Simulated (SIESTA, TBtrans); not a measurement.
# Green-function transport: 17 atomic layers of GaSb(001), Sb-terminated, between Mo(100) leads (relaxed at zero bias, lead layers held), part 2 of 3

Which level of theory is enough for the transmission of 17 atomic layers of GaSb(001), Sb-terminated, between Mo(100) leads (relaxed at zero bias, lead layers held)? The current runs along the third cell vector; the first and last atoms are layers of the leads.

SIESTA 5.4.2 and TBtrans 5.4.2; PBE, numerical atomic orbitals (DZP), PseudoDojo norm-conserving files converted to PSML; other levels are named step by step (the session's first sound run).

So far. Step 2 (Relaxing the channel): The path lists 9 of the run's 10 geometries; the energy of the last one is missing from the table. From the first geometry to the last the energy changes by -0.740 eV. Step 3 (The electrode): SIESTA lists orbital radii in bohr. The longest on the lead's atoms, 7.78 bohr, is 4.12 Å, so two such orbitals overlap up to 8.23 Å; the nearest atoms of layers two apart are 8.21 Å apart. The projectors of the pseudopotentials let the Hamiltonian reach a little farther than the overlap.

## (4) The junction at zero bias, case PBE, DZP, periodic

This step: PBE, numerical atomic orbitals (DZP), PseudoDojo norm-conserving files converted to PSML; periodic run of the junction (SIESTA 5.4.2).

System of this step: 17 atomic layers of GaSb(001), Sb-terminated, between Mo(100) leads as built, then relaxed. The cell holds 43 atoms: 26 Mo, 9 Sb and 8 Ga. Cell: a = 4.469 Å, b = 4.469 Å, c = 47.514 Å, α = 90.0°, β = 90.0°, γ = 90.0°. Regions: left electrode layer, 8 atoms (8 Mo); scattering region, 27 atoms (10 Mo, 9 Sb and 8 Ga); right electrode layer, 8 atoms (8 Mo). The structure's axis is c.

The junction runs as a periodic cell, and its Hamiltonian is saved for the transmission.

DEV.fdf

```
SystemLabel DEV
NumberOfAtoms 43
NumberOfSpecies 3
%block ChemicalSpeciesLabel
  1 42 Mo
  2 51 Sb
  3 31 Ga
%endblock ChemicalSpeciesLabel
LatticeConstant 1.0 Ang
%block LatticeVectors
  4.468915 0.000000 0.000000
  0.000000 4.468915 0.000000
  0.000000 0.000000 47.513510
%endblock LatticeVectors
AtomicCoordinatesFormat Ang
%block AtomicCoordinatesAndAtomicSpecies
  0.000000 0.000000 0.790000 1
  2.234457 2.234457 0.790000 1
  2.234457 0.000000 2.370000 1
  0.000000 2.234457 2.370000 1
  0.000000 0.000000 3.950000 1
  2.234457 2.234457 3.950000 1
  2.234457 0.000000 5.530000 1
  0.000000 2.234457 5.530000 1
  -0.000001 -0.000001 7.105782 1
  2.234457 2.234457 7.144727 1
  2.234457 -0.000001 8.610902 1
  -0.000001 2.234457 8.591722 1
  -0.000000 -0.000000 10.364568 2
  2.234457 -0.000000 12.202021 3
  2.234457 2.234457 13.749622 2
  -0.000000 2.234457 15.326441 3
  -0.000000 -0.000000 16.853417 2
  2.234457 -0.000000 18.382910 3
  2.234457 2.234457 19.905326 2
  -0.000000 2.234457 21.436904 3
  -0.000000 -0.000000 22.967329 2
  2.234457 -0.000000 24.497873 3
  2.234457 2.234457 26.029033 2
  -0.000000 2.234457 27.551129 3
  -0.000000 -0.000000 29.080274 2
  2.234457 -0.000000 30.606427 3
  2.234457 2.234457 32.184038 2
  -0.000000 2.234457 33.732632 3
  -0.000000 -0.000000 35.573333 2
  2.234457 -0.000001 37.354770 1
  -0.000001 2.234457 37.334457 1
  -0.000001 -0.000001 38.835436 1
  2.234457 2.234457 38.797191 1
  2.234457 -0.000001 40.435588 1
  -0.000001 2.234457 40.442107 1
  0.000000 0.000000 41.983510 1
  2.234457 2.234457 41.983510 1
  2.234457 0.000000 43.563510 1
  0.000000 2.234457 43.563510 1
  0.000000 0.000000 45.143510 1
  2.234457 2.234457 45.143510 1
  2.234457 0.000000 46.723510 1
  0.000000 2.234457 46.723510 1
%endblock AtomicCoordinatesAndAtomicSpecies
XC.Functional GGA
XC.Authors PBE
PAO.BasisSize DZP
PAO.EnergyShift 0.01 Ry
PAO.SplitNorm 0.15
Mesh.Cutoff 300 Ry
ElectronicTemperature 300 K
Spin non-polarized
MaxSCFIterations 200
SCF.MustConverge true
SCF.DM.Tolerance 0.0001
SCF.H.Tolerance 0.001 eV
SCF.Mixer.Method Pulay
SCF.Mixer.Weight 0.05
SCF.Mixer.History 10
WriteMullikenPop 1
%block kgrid.MonkhorstPack
  6 0 0 0.0
  0 6 0 0.0
  0 0 2 0.0
%endblock kgrid.MonkhorstPack
%block TS.Elecs
  Left
  Right
%endblock TS.Elecs
%block TS.Elec.Left
  HS ELEC.TSHS
  DM-init bulk
  chemical-potential Left
  semi-inf-direction -A3
  electrode-position 1
  bulk true
  Eta 0.0001 eV
  Out-of-core true
  tbt.Out-of-core false
%endblock TS.Elec.Left
%block TS.Elec.Right
  HS ELEC.TSHS
  DM-init bulk
  chemical-potential Right
  semi-inf-direction +A3
  electrode-position end -1
  bulk true
  Eta 0.0001 eV
  Out-of-core true
  tbt.Out-of-core false
%endblock TS.Elec.Right
%block TS.ChemPots
  Left
  Right
%endblock TS.ChemPots
%block TS.ChemPot.Left
  mu V/2
  contour.eq
    begin
      C-Left
      T-Left
    end
%endblock TS.ChemPot.Left
%block TS.Contour.C-Left
  part circle
  from -80.0 eV + V/2 to -10 kT + V/2
  points 40
  method g-legendre
%endblock TS.Contour.C-Left
%block TS.Contour.T-Left
  part tail
  from prev to inf
  points 10
  method g-fermi
%endblock TS.Contour.T-Left
%block TS.ChemPot.Right
  mu -V/2
  contour.eq
    begin
      C-Right
      T-Right
    end
%endblock TS.ChemPot.Right
%block TS.Contour.C-Right
  part circle
  from -80.0 eV - V/2 to -10 kT - V/2
  points 40
  method g-legendre
%endblock TS.Contour.C-Right
%block TS.Contour.T-Right
  part tail
  from prev to inf
  points 10
  method g-fermi
%endblock TS.Contour.T-Right
TS.Elecs.Neglect.Principal true
TS.Contours.Eq.Pole 2.5 eV
%block TS.Contours.nEq
  neq
%endblock TS.Contours.nEq
%block TS.Contour.nEq.neq
  part line
  from -|V|/2 - 5 kT to |V|/2 + 5 kT
  delta 0.02 eV
  method mid-rule
%endblock TS.Contour.nEq.neq
Diag.ParallelOverK true
SaveElectrostaticPotential true
DM.UseSaveDM true
SolutionMethod diagon
TS.HS.Save true
```

On the command line:

```sh
$ OMP_NUM_THREADS=1 mpirun -n 4 siesta DEV.fdf > periodic.scf0.out
```

The program printed:

```text
[set-up: chosen lines alone; mixer, timer, moment and ruler lines and repeats of a warning are left out throughout]
                           *  WELCOME TO SIESTA  *
reinit: Reading from file DEV.fdf
reinit: System Label: DEV
Semicore shell(s) with  8 electrons included in the valence for Mo
Semicore shell(s) with 10 electrons included in the valence for Sb
Semicore shell(s) with 10 electrons included in the valence for Ga
# WARNING: This information might be incomplete!
siesta: System type = bulk
initatomlists: Number of atoms, orbitals, and projectors:     43   800   774
redata: Spin configuration                          = none
redata: Mesh Cutoff                                 =   300.0000 Ry
redata: Max. number of SCF Iter                     =      200
Total number of electrons:   603.000000
siesta: k-grid: Number of k-points = 46
Attempting to read DM from file... Failed...
InitMesh: MESH = 48 x 48 x 500 = 1152000
InitMesh: Mesh cutoff (required, used) =   300.000   306.061 Ry
[...]
iscf     Eharris(eV)        E_KS(eV)     FreeEng(eV)     dDmax    Ef(eV) dHmax(eV)
   scf:    1   -87691.351781   -88330.853477   -88330.884619  1.004886 -2.336117110.225801
   scf:    2    12290.531605   -56680.009924   -56680.100046  2.000284 -4.386096**********
   scf:    3   -85483.906049   -88492.629758   -88492.668888  2.059209 -2.618550 74.982228
   scf:    4   -88558.601569   -88540.085226   -88540.134616  0.111397 -2.628769 48.715746
   scf:    5   -88545.547038   -88550.730643   -88550.782201  0.059753 -2.650061 42.158141
   scf:    6   -88591.408680   -88574.941878   -88575.002145  0.058672 -2.790829 24.287302
   scf:    7   -88597.182167   -88591.766729   -88591.808922  0.126857 -3.059777  6.804928
   scf:    8   -88603.245597   -88600.581386   -88600.621979  0.215976 -3.416754  6.948663
   scf:    9   -88603.968809   -88602.778257   -88602.816246  0.049100 -3.489234  6.864405
   scf:   10   -88584.235614   -88597.427680   -88597.466078  0.065699 -3.540869 19.772764
   scf:   11   -88601.716113   -88604.132764   -88604.173962  0.051478 -3.568715  3.731068
   scf:   12   -88603.365959   -88604.318824   -88604.359127  0.022555 -3.566076  4.423903
   scf:   13   -88604.652209   -88604.632226   -88604.673330  0.008467 -3.566429  1.226175
   scf:   14   -88604.653706   -88604.661036   -88604.702466  0.004005 -3.558013  0.517841
   scf:   15   -88604.664129   -88604.669585   -88604.710952  0.003666 -3.564204  0.372308
   scf:   16   -88604.675724   -88604.673041   -88604.714431  0.000816 -3.565136  0.278285
   scf:   17   -88604.682981   -88604.679029   -88604.720342  0.002592 -3.566050  0.130908
   scf:   18   -88604.683584   -88604.681538   -88604.722737  0.001630 -3.567287  0.082017
   scf:   19   -88604.683411   -88604.682622   -88604.723823  0.001993 -3.570592  0.073620
   scf:   20   -88604.682793   -88604.682730   -88604.723928  0.000293 -3.571297  0.050830
   scf:   21   -88604.682871   -88604.682808   -88604.724000  0.000143 -3.571439  0.041221
   scf:   22   -88604.683354   -88604.683114   -88604.724238  0.000576 -3.571459  0.022450
   scf:   23   -88604.683222   -88604.683174   -88604.724272  0.000243 -3.571306  0.009573
   scf:   24   -88604.683217   -88604.683196   -88604.724282  0.000105 -3.571189  0.006415
   scf:   25   -88604.683206   -88604.683201   -88604.724285  0.000037 -3.571156  0.004511
   scf:   26   -88604.683216   -88604.683209   -88604.724290  0.000089 -3.571127  0.003402
   scf:   27   -88604.683220   -88604.683215   -88604.724294  0.000106 -3.571087  0.001734
   scf:   28   -88604.683220   -88604.683218   -88604.724296  0.000072 -3.571036  0.001090
   scf:   29   -88604.683220   -88604.683219   -88604.724296  0.000026 -3.571037  0.000912
SCF Convergence by DM+H criterion
max |DM_out - DM_in|         :     0.0000262412
max |H_out - H_in|      (eV) :     0.0009123229
SCF cycle converged after 29 iterations
[...]
siesta: E_KS(eV) =           -88604.6832
[...]
Max    0.450037    constrained
[...]
siesta: Final energy (eV):
siesta:  Band Struct. =  -15396.489250
siesta:       Kinetic =   42321.626522
siesta:       Hartree =  201890.617656
siesta:         Edftu =       0.000000
siesta:       Eso     =       0.000000
siesta:    Ext. field =       0.000000
siesta:         Exch. =  -16283.903819
siesta:         Corr. =   -1115.641193
siesta:     Bulk bias =       0.000000
siesta:   Exch.-corr. =  -17399.545012
siesta:  Ion-electron = -447622.076056
siesta:       Ion-ion =  132204.693672
siesta:       Ekinion =       0.000000
siesta: D3 dispersion =       0.000000
siesta:         Total =  -88604.683219
siesta:         Fermi =      -3.571037
[...]
WARNING: BASIS_ENTHALPY and BASIS_HARRIS_ENTHALPY files are deprecated. They will be removed in future releases.
[...]
Job completed
Job completed
```

Run time: 16 min. Hardware: 4 MPI ranks of Arm Neoverse V1, shared host; peak memory 2 GiB.

Numbers from this step:

- free energy: -88604.7243 eV
- Fermi energy: -3.571 eV
- orbitals: 800
- lead step: 0.07422 eV

This run is periodic; the leads' self-energies come in only at the next step. Counted from each run's Fermi level, the end layer's on-site energies lie 0.074 eV from those of the bulk electrode, a step that scatters a little. The largest force on an atom between the electrode layers is 0.45 eV/Å.

## (5) T(E) at 0 V, case PBE, DZP, periodic

This step: PBE, numerical atomic orbitals (DZP), PseudoDojo norm-conserving files converted to PSML; Hamiltonian of the periodic cell between leads' self-energies (TBtrans 5.4.2).

T(E) comes from the Green function of the saved Hamiltonian with both leads attached, energy by energy.

TBT.fdf

```
TS.Voltage 0 eV
TBT.HS DEV.TSHS
%block TBT.k
  12 0 0 0.0
  0 12 0 0.0
  0 0 1 0.0
%endblock TBT.k
%block TBT.Contour.line
  from -1.02 eV to 1.02 eV
  delta 0.04 eV
  method mid-rule
%endblock TBT.Contour.line
TBT.T.Bulk true
TBT.DOS.Gf true
TBT.T.Eig 0
TBT.Elecs.Eta 0.0001 eV
%include DEV.fdf
```

On the command line:

```sh
$ OMP_NUM_THREADS=1 mpirun -n 4 tbtrans TBT.fdf > periodic.tbt0.out
```

The program printed:

```text
[set-up: chosen lines alone; mixer, timer, moment and ruler lines and repeats of a warning are left out throughout]
                           *  WELCOME TO TBtrans  *
reinit: Reading from file TBT.fdf
reinit: System Label: DEV
tbt: Number of transport k-points = 74
tbt: Electronic temperature (reference)             =  300.0000 K
tbt: No applied bias
tbt:           >> Electrodes <<
tbt: >> Left
tbt:   Chemical shift                               =    0.000000 eV
tbt:   Electronic temperature                       =  300.000000 K
tbt:   Electrode self-energy imaginary Eta          =  0.1000E-03 eV
tbt: >> Right
tbt:   Chemical shift                               =    0.000000 eV
tbt:   Electronic temperature                       =  300.000000 K
tbt:   Electrode self-energy imaginary Eta          =  0.1000E-03 eV
ts:              >> TBtrans contour <<
 Left principal cell is extending out with 128 elements:
    Atom 7 connects with atom 1
    Orbital 122 connects with orbital 8
    Hamiltonian value: |H(122,7608)|@R=2 =  0.431E-06 eV
    Overlap          :  S(122,7608)|@R=2 = -0.528E-11
 Right principal cell is extending out with 128 elements:
    Atom 1 connects with atom 7
    Orbital 8 connects with orbital 122
    Hamiltonian value: |H(8,11522)|@R=-2 =  0.431E-06 eV
    Overlap          :  S(8,11522)|@R=-2 = -0.528E-11
Region (27): [A]-device
  [ 9 -- 35 ]
  [ 1 -- 8 ]
  [ 9 -- 14 ]
  [ 36 -- 43 ]
  [ 29 -- 35 ]
Region (5): [TRI] device region
tbt: [memory] sum of electrode and sparse: 22.972 MB
tbt: Estimated file size of DEV.TBT.nc: 11.571 MB
[...]
Currents (ensure entire Fermi function window):
Left -> Right, V [V] / I [A]:  0.00000     V /  0.00000     A
Left -> Right, V [V] / P [W]:  0.00000     V /  0.00000     W
```

It took 7 min on 4 MPI ranks; peak memory 0.28 GiB.

This step gave:

```yaml
transmission_at_the_fermi_level: 0.07505
open_channels_of_the_lead: 3.318
conductance: 0.05830 G₀
conductance_per_area: 2.26e13 S/m²
```

One spin. Table of transmission by energy, zero at the Fermi level:

energy (eV), transmission and a bar:
```
   -1.000      0.143 #################
   -0.920      0.166 ####################
   -0.880      0.157 ###################
   -0.800      0.096 ###########
   -0.720      0.089 ##########
   -0.640      0.076 ########
   -0.600      0.077 ########
   -0.520      0.070 #######
   -0.440      0.093 ##########
   -0.360      0.042 ###
   -0.320      0.036 ###
   -0.240      0.039 ###
   -0.160      0.039 ###
   -0.120      0.042 ####
   -0.040      0.061 ######
    0.000      0.075 ########
    0.040      0.047 ####
    0.120      0.022 #
    0.160      0.017 
    0.240      0.016 
    0.320      0.051 #####
    0.360      0.061 ######
    0.440      0.070 #######
    0.520      0.083 #########
    0.600      0.125 ###############
    0.640      0.113 #############
    0.720      0.123 ###############
    0.800      0.154 ###################
    0.840      0.167 #####################
    0.880      0.119 ##############
    0.920      0.132 ################
    1.000      0.236 ##############################
```

At the mean Fermi level; k in fractions of b1, b2. Transmission by k, the first 40 of 74 rows:

| k1 | k2 | weight | t |
| --- | --- | --- | --- |
| -0.4167 | 0 | 0.01389 | 2.73e-4 |
| -0.3333 | 0 | 0.01389 | 0.01208 |
| -0.25 | 0 | 0.01389 | 0.2174 |
| -0.1667 | 0 | 0.01389 | 0.4056 |
| -0.08333 | 0 | 0.01389 | 0.9915 |
| 0 | 0 | 0.006944 | 0.001105 |
| 0.5 | 0 | 0.006944 | 5.98e-8 |
| -0.4167 | 0.08333 | 0.01389 | 1.04e-6 |
| -0.3333 | 0.08333 | 0.01389 | 0.008113 |
| -0.25 | 0.08333 | 0.01389 | 0.02171 |
| -0.1667 | 0.08333 | 0.01389 | 0.01038 |
| -0.08333 | 0.08333 | 0.01389 | 0.716 |
| 0 | 0.08333 | 0.01389 | 0.9663 |
| 0.08333 | 0.08333 | 0.01389 | 0.716 |
| 0.1667 | 0.08333 | 0.01389 | 0.01038 |
| 0.25 | 0.08333 | 0.01389 | 0.02171 |
| 0.3333 | 0.08333 | 0.01389 | 0.008113 |
| 0.4167 | 0.08333 | 0.01389 | 1.04e-6 |
| 0.5 | 0.08333 | 0.01389 | 7.66e-10 |
| -0.4167 | 0.1667 | 0.01389 | 4.04e-6 |
| -0.3333 | 0.1667 | 0.01389 | 2.68e-6 |
| -0.25 | 0.1667 | 0.01389 | 7.14e-6 |
| -0.1667 | 0.1667 | 0.01389 | 0.3135 |
| -0.08333 | 0.1667 | 0.01389 | 0.01068 |
| 0 | 0.1667 | 0.01389 | 0.3838 |
| 0.08333 | 0.1667 | 0.01389 | 0.01068 |
| 0.1667 | 0.1667 | 0.01389 | 0.3135 |
| 0.25 | 0.1667 | 0.01389 | 7.14e-6 |
| 0.3333 | 0.1667 | 0.01389 | 2.68e-6 |
| 0.4167 | 0.1667 | 0.01389 | 4.04e-6 |
| 0.5 | 0.1667 | 0.01389 | 1.62e-11 |
| -0.4167 | 0.25 | 0.01389 | 1.19e-7 |
| -0.3333 | 0.25 | 0.01389 | 4.18e-6 |
| -0.25 | 0.25 | 0.01389 | 3.52e-7 |
| -0.1667 | 0.25 | 0.01389 | 9.17e-6 |
| -0.08333 | 0.25 | 0.01389 | 0.02309 |
| 0 | 0.25 | 0.01389 | 0.1929 |
| 0.08333 | 0.25 | 0.01389 | 0.02309 |
| 0.1667 | 0.25 | 0.01389 | 9.17e-6 |
| 0.25 | 0.25 | 0.01389 | 3.52e-7 |

Mulliken DOS an atom, one spin over height of the atomic layer and energy from the Fermi level.

Values in states/eV, 12 rows by 16 columns, each cell a mean:
```
0.72 0.38 0.24 0.23 0.17 0.13 0.13 0.12 0.12 0.13 0.17 0.21 0.26 0.29 0.95 2.15
0.60 0.35 0.19 0.16 0.11 0.08 0.09 0.09 0.08 0.08 0.11 0.13 0.17 0.25 0.81 1.91
0.50 0.30 0.15 0.12 0.08 0.06 0.06 0.06 0.06 0.06 0.07 0.10 0.14 0.21 0.69 1.54
0.39 0.26 0.11 0.07 0.04 0.03 0.03 0.03 0.03 0.03 0.04 0.06 0.10 0.17 0.62 1.50
0.42 0.36 0.16 0.08 0.06 0.04 0.03 0.03 0.03 0.04 0.06 0.07 0.13 0.26 0.68 1.52
0.42 0.38 0.15 0.08 0.05 0.02 0.02 0.02 0.02 0.02 0.05 0.09 0.16 0.29 0.66 1.29
0.47 0.41 0.18 0.12 0.07 0.04 0.03 0.03 0.03 0.04 0.09 0.14 0.23 0.37 0.88 1.86
0.38 0.36 0.13 0.08 0.04 0.02 0.02 0.02 0.02 0.02 0.04 0.07 0.13 0.26 0.91 2.40
0.46 0.45 0.13 0.08 0.06 0.04 0.05 0.06 0.05 0.05 0.06 0.07 0.14 0.35 0.75 0.84
0.54 0.49 0.11 0.06 0.06 0.05 0.06 0.07 0.06 0.06 0.06 0.06 0.11 0.36 0.83 0.75
0.59 0.42 0.10 0.08 0.08 0.07 0.08 0.09 0.07 0.07 0.08 0.06 0.09 0.22 0.63 0.78
0.44 0.26 0.11 0.12 0.17 0.14 0.19 0.18 0.18 0.17 0.19 0.10 0.11 0.18 0.48 0.70
```
Columns: height of the atomic layer (Å) from 7.13 to 40.4 (not evenly spaced); rows upwards: energy from the Fermi level (eV) from -1 to 1.

One spin. Table of open channels of the lead by energy, zero at the Fermi level:

| energy (eV) | open channels of the lead |
| --- | --- |
| -1.000 | 3.60 |
| -0.920 | 3.43 |
| -0.880 | 3.48 |
| -0.800 | 3.32 |
| -0.720 | 3.26 |
| -0.640 | 3.12 |
| -0.600 | 3.23 |
| -0.520 | 3.12 |
| -0.440 | 3.07 |
| -0.360 | 3.32 |
| -0.320 | 3.46 |
| -0.240 | 3.35 |
| -0.160 | 3.29 |
| -0.120 | 3.18 |
| -0.040 | 3.32 |
| 0.000 | 3.32 |
| 0.040 | 3.37 |
| 0.120 | 3.49 |
| 0.160 | 3.82 |
| 0.240 | 4.34 |
| 0.320 | 4.48 |
| 0.360 | 4.54 |
| 0.440 | 4.60 |
| 0.520 | 5.09 |
| 0.600 | 5.04 |
| 0.640 | 4.98 |
| 0.720 | 5.07 |
| 0.800 | 5.54 |
| 0.880 | 5.59 |
| 0.920 | 5.71 |
| 1.000 | 5.59 |

One spin; device region. Density of states, device against energy, zero at the Fermi level; read off at these points:

| energy (eV) | density of states, device (states/eV) |
| --- | --- |
| -1.000 | 10.9 |
| -0.920 | 6.63 |
| -0.800 | 7.61 |
| -0.720 | 8.39 |
| -0.600 | 7.75 |
| -0.520 | 12.9 |
| -0.440 | 7.44 |
| -0.320 | 10.3 |
| -0.240 | 12.9 |
| -0.200 | 13.5 |
| -0.160 | 13.2 |
| -0.040 | 11.7 |
| 0.000 | 13.3 |
| 0.040 | 7.58 |
| 0.160 | 10.2 |
| 0.200 | 11.3 |
| 0.240 | 10.0 |
| 0.320 | 8.03 |
| 0.440 | 8.55 |
| 0.520 | 9.30 |
| 0.600 | 10.3 |
| 0.720 | 11.3 |
| 0.800 | 12.8 |
| 0.920 | 14.0 |
| 0.960 | 16.0 |
| 1.000 | 14.3 |

The conductance is 0.0583 G0. That is a thermal mean; T at the Fermi level itself gives 0.0751 G0, and T(E) is not smooth near it. By hand: With G0 = 2e²/h = 77.48 µS, G = 0.0583 × 77.48 µS = 4.52 µS, a resistance of 221 kΩ a cell. Per area that is a resistance of 0.0442 Ω µm².

## (6) The junction at zero bias, case basis SZP

This step: PBE, numerical atomic orbitals (SZP), PseudoDojo norm-conserving files converted to PSML; periodic run of the junction (SIESTA 5.4.2).

Changed here: basis SZP. A smaller basis is cheaper as a rule and a larger one more complete; the conductance shows what that is worth. The electrode was run again at this level first.

Edit DEV.fdf of step 4 so:

```diff
@@ -62,3 +62,3 @@
 XC.Authors PBE
-PAO.BasisSize DZP
+PAO.BasisSize SZP
 PAO.EnergyShift 0.01 Ry
```

On the command line:

```sh
$ OMP_NUM_THREADS=1 mpirun -n 4 siesta DEV.fdf > szp.scf0.out
```

The program printed:

```text
[...]
initatomlists: Number of atoms, orbitals, and projectors:     43   576   774
siesta: k-grid: Number of k-points = 46
Attempting to read DM from file... Failed...
InitMesh: MESH = 48 x 48 x 500 = 1152000
[...]
iscf     Eharris(eV)        E_KS(eV)     FreeEng(eV)     dDmax    Ef(eV) dHmax(eV)
[...]
scf:   26   -88595.883299   -88595.883294   -88595.921921  0.000079 -3.587929  0.005359
   scf:   27   -88595.883308   -88595.883302   -88595.921925  0.000173 -3.587897  0.002801
   scf:   28   -88595.883300   -88595.883301   -88595.921926  0.000046 -3.587933  0.001568
   scf:   29   -88595.883298   -88595.883299   -88595.921926  0.000037 -3.588006  0.000793
[...]
SCF Convergence by DM+H criterion
max |DM_out - DM_in|         :     0.0000368078
max |H_out - H_in|      (eV) :     0.0007931834
SCF cycle converged after 29 iterations
siesta:         Total =  -88595.883299
siesta:         Fermi =      -3.588006
Job completed
```

The job ended after 6.6 min (4 MPI ranks; peak memory 1.6 GiB).

This step gave:

```yaml
free_energy: -88595.9219 eV
fermi_energy: -3.588 eV
orbitals: 576
lead_step: 0.06715 eV
```

Counted from each run's Fermi level, the end layer's on-site energies lie 0.067 eV from those of the bulk electrode, a step that scatters a little. The largest force on an atom between the electrode layers is 0.51 eV/Å.

(Part 2 of 3 ends here.)

[Logs are printed without paths, hosts, clocks, repeated set-up lines and the standing remarks that a program may print on its own settings, such as how far it seeks lower states.]

[Hosts, paths, dates, database ids (printed as entryN), source tags and the programs' standing remarks are cut or masked in the printed files.]

[The hand estimate by Mott's formula is printed only where it lies within 25 % of the full integral.]
